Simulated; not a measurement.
# Electronic structure of random alloy of the diamond Si-Ge line, x = 0.5 (64 atoms), part 2 of 2

What does DFT give for random alloy of the diamond Si-Ge line, x = 0.5 (64 atoms) as built?

Kohn-Sham DFT, PBE, PAW (set soft_2), plane waves.

The cell: 32 Si and 32 Ge. The host structure and its lattice constant were typed by rule, without a check against the phase diagram. Sampling is at Γ alone, for a cell whose shortest periodic width is 11 Å.

So far: Starting point; Plane-wave single point.

## Step 2: Plane-wave single point (continued)

Valence density in the ac plane at fractional y = 0.001, with atoms of Si and Ge within 0.2 Å of it. It is the smooth field of the valence electrons, not physical close to the nuclei.

Ten steps, logarithmic in the rise over the least value, from '0' (0 e/Å³) to '9' (34 e/Å³), each cell a mean:
```
01110000000001110111000000000111
11100000000001111110000000000111
00000000000000000000000000000000
00000011111000000000001111100000
00000124431100000000011111110000
00000148962100000000011001110000
00000137852100000000011101110000
00000112321000000000011111100000
00000000000000000000000000000000
11100000000000111110000000000011
11110000000001111110000000000111
01110000000001100111000000000110
01110000000001110111000000000111
11100000000001111110000000000111
00000000000000000000000000000000
00000011111000000000001111100000
00000111111100000000011111110000
00000110011100000000011001110000
00000111011100000000011101110000
00000111111000000000011111100000
00000000000000000000000000000000
11100000000000111110000000000011
11110000000001111111000000000111
01110000000001100111000000000110
```
Columns run along a (11.2 Å), rows up along c (11.2 Å). Atoms in or near the plane, at fractional coordinates: Si at (0.00, 0.00), Si at (0.25, 0.25), Si at (0.00, 0.50), Ge at (0.25, 0.75), Si at (0.50, 0.00), Si at (0.75, 0.25), Si at (0.50, 0.50), Si at (0.75, 0.75).

Mean Löwdin charges: Ge -0.01, Si +0.07 e (they miss 0.30 % of the electrons, so they add up to more than the cell's charge). Charges this small depend on the projection, at times even in sign. The charge on Ge changes by +0.021 e for each Ge neighbour that takes the place of another kind, on average.

## Step 3: Distances and neighbours

Bonds and neighbours are counted at the geometry of the runs.

Density 3.78 g/cm³, 22.12 Å³ an atom.

g(r), total and by pair (bins of 0.2 Å):

| r (Å) | total | Ge-Ge | Ge-Si | Si-Si |
| --- | --- | --- | --- | --- |
| 2.30 | 0.88 | 0.39 | 0.88 | 1.38 |
| 2.50 | 5.10 | 5.20 | 5.45 | 4.26 |
| 2.70 | 0.00 | 0.00 | 0.00 | 0.00 |
| 2.90 | 0.00 | 0.00 | 0.00 | 0.00 |
| 3.10 | 0.00 | 0.00 | 0.00 | 0.00 |
| 3.30 | 0.00 | 0.00 | 0.00 | 0.00 |
| 3.50 | 0.00 | 0.00 | 0.00 | 0.00 |
| 3.70 | 0.00 | 0.00 | 0.00 | 0.00 |
| 3.90 | 5.67 | 5.47 | 6.02 | 5.06 |
| 4.10 | 1.05 | 0.81 | 1.08 | 1.22 |
| 4.30 | 0.00 | 0.00 | 0.00 | 0.00 |
| 4.50 | 0.18 | 0.21 | 0.16 | 0.21 |
| 4.70 | 4.69 | 4.67 | 4.71 | 4.66 |
| 4.90 | 0.00 | 0.00 | 0.00 | 0.00 |
| 5.10 | 0.00 | 0.00 | 0.00 | 0.00 |
| 5.30 | 0.00 | 0.00 | 0.00 | 0.00 |
| 5.50 | 0.45 | 0.46 | 0.44 | 0.46 |
| 5.70 | 1.22 | 1.22 | 1.23 | 1.22 |
| 5.90 | 0.00 | 0.00 | 0.00 | 0.00 |
| 6.10 | 2.81 | 2.77 | 2.86 | 2.76 |
| 6.30 | 0.01 | 0.00 | 0.01 | 0.00 |
| 6.50 | 0.00 | 0.00 | 0.00 | 0.00 |
| 6.70 | 0.05 | 0.07 | 0.07 | 0.00 |
| 6.90 | 4.42 | 4.12 | 4.67 | 4.19 |
| 7.10 | 0.01 | 0.00 | 0.00 | 0.02 |
| 7.30 | 2.64 | 2.71 | 2.58 | 2.69 |
| 7.50 | 0.00 | 0.00 | 0.00 | 0.00 |
| 7.70 | 0.00 | 0.00 | 0.00 | 0.00 |

Bonds by pair of elements; cutoffs follow the first minimum of g(r), held within bounds set by covalent radii, and pairs that aren't listed don't count as bonded:

| pair A-B | cutoff (Å) | bonds | mean length (Å) | spread (Å) | shortest (Å) | B about A | A about B |
| --- | --- | --- | --- | --- | --- | --- | --- |
| Ge-Ge | 2.88 | 30 | 2.44 | 0.029 | 2.38 | 1.88 | 1.88 |
| Ge-Si | 2.88 | 68 | 2.43 | 0.028 | 2.37 | 2.12 | 2.12 |
| Si-Si | 2.88 | 30 | 2.43 | 0.029 | 2.35 | 1.88 | 1.88 |

How many atoms have how many bonded neighbours:

| element | mean | 4 |
| --- | --- | --- |
| Ge | 4 | 32 |
| Si | 4 | 32 |

Bond angles (no mean is given where the spread exceeds 20°):

| angle | count | mean (°) | spread (°) |
| --- | --- | --- | --- |
| Ge-Si-Si | 102 | 110 | 1 |
| Ge-Ge-Si | 102 | 109 | 1.1 |
| Si-Ge-Si | 51 | 110 | 1 |
| Ge-Si-Ge | 51 | 109 | 1.2 |
| Si-Si-Si | 39 | 110 | 1.3 |

Rings of the network by King's shortest-path rule, up to 12 atoms, one path for each pair of neighbours; H, halogens, alkali and alkaline-earth atoms are left out, and the last column divides by all other atoms, bonded or not:

| ring size (atoms) | rings | per network atom |
| --- | --- | --- |
| 6 | 128 | 2 |

First main peaks of g(r), for some of the pairs, lie near 2.43 Å (Ge-Ge), 2.43 Å (Ge-Si) and 2.42 Å (Si-Si). By these cutoffs all Ge atoms have 4 and all Si atoms have 4 bonded neighbours. The Ge-Si-Si angle averages 110° with a spread of 1.0°. All rings counted have 6 atoms.

Local excerpt of 10 atoms (numbers count through the whole input) about Ge40, which bears the longest force; x, y, z are measured from there.

| atom | x | y | z | distance (Å) | bonds | Löwdin charge (e) | Fx | Fy | Fz (eV/Å) |
| --- | --- | --- | --- | --- | --- | --- | --- | --- | --- |
| Ge40 | 0.00 | 0.00 | 0.00 | 0.00 | 4 | -0.01 | -0.48 | -0.83 | 0.46 |
| Ge17 | 1.41 | 1.35 | -1.35 | 2.38 | 4 | 0.02 | 0.52 | 0.51 | -0.03 |
| Si53 | -1.36 | 1.35 | 1.47 | 2.41 | 4 | 0.09 | 0.13 | 0.58 | -0.27 |
| Si39 | -1.39 | -1.46 | -1.39 | 2.45 | 4 | 0.06 | -0.12 | -0.35 | 0.11 |
| Ge3 | 1.43 | -1.48 | 1.41 | 2.50 | 4 | -0.02 | 0.42 | 0.33 | -0.02 |
| Ge62 | 0.03 | 2.77 | -2.77 | 3.92 | 4 | 0.03 | -0.04 | -0.26 | -0.12 |
| Si18 | 2.82 | 2.75 | 0.03 | 3.94 | 4 | 0.09 | 0.20 | -0.22 | 0.39 |
| Ge50 | -2.80 | 2.77 | 0.04 | 3.94 | 4 | -0.01 | 0.54 | -0.66 | 0.35 |
| Ge12 | 2.83 | -0.04 | -2.75 | 3.95 | 4 | -0.01 | 0.14 | -0.07 | -0.25 |
| Ge36 | -2.74 | -0.01 | 2.85 | 3.95 | 4 | -0.03 | -0.25 | -0.24 | 0.14 |

The column of bonds counts only the pairs Ge-Ge within 2.88 Å, Ge-Si within 2.88 Å, Si-Si within 2.88 Å; other neighbours, such as metal atoms beside each other in a compound, aren't counted, and periodic images can show an atom twice.

## Step 4: Outcome

| Property | Result |
| --- | --- |
| free energy per atom | -2465.2461 eV/atom |
| density | 3.78 g/cm³ |
| pressure | -0.06779 GPa |
| r.m.s. force component | 0.3548 eV/Å |
| gap (highest filled to lowest empty level) | 0.4546 eV |
| wall time of the 1 DFT run | 18 s |

In words: The highest filled and lowest empty levels differ by 0.455 eV at Γ alone; the mesh holds the band edges only if they fold onto it, so the gap at this level can be narrower or closed, while semilocal functionals tend to narrow gaps against experiment. With the cutoffs above, all Ge atoms have 4 and all Si atoms have 4 bonded neighbours.

**Limits.** The geometry was built by rule, was displaced at random and isn't relaxed at this level: its force components are 0.35 eV/Å r.m.s.

Measured cost: 18 s on 4 threads of Arm Neoverse V2, shared host (SCF and DOS, PBE, SiGe, 64 atoms, k-mesh 1×1×1, cutoff 420 eV).

[Logs are printed without paths, hosts, clocks, repeated set-up lines and the standing remarks that a program may print on its own settings, such as how far it seeks lower states.]

[Hosts, paths, dates, database ids (printed as entryN), source tags and the programs' standing remarks are cut or masked in the printed files.]
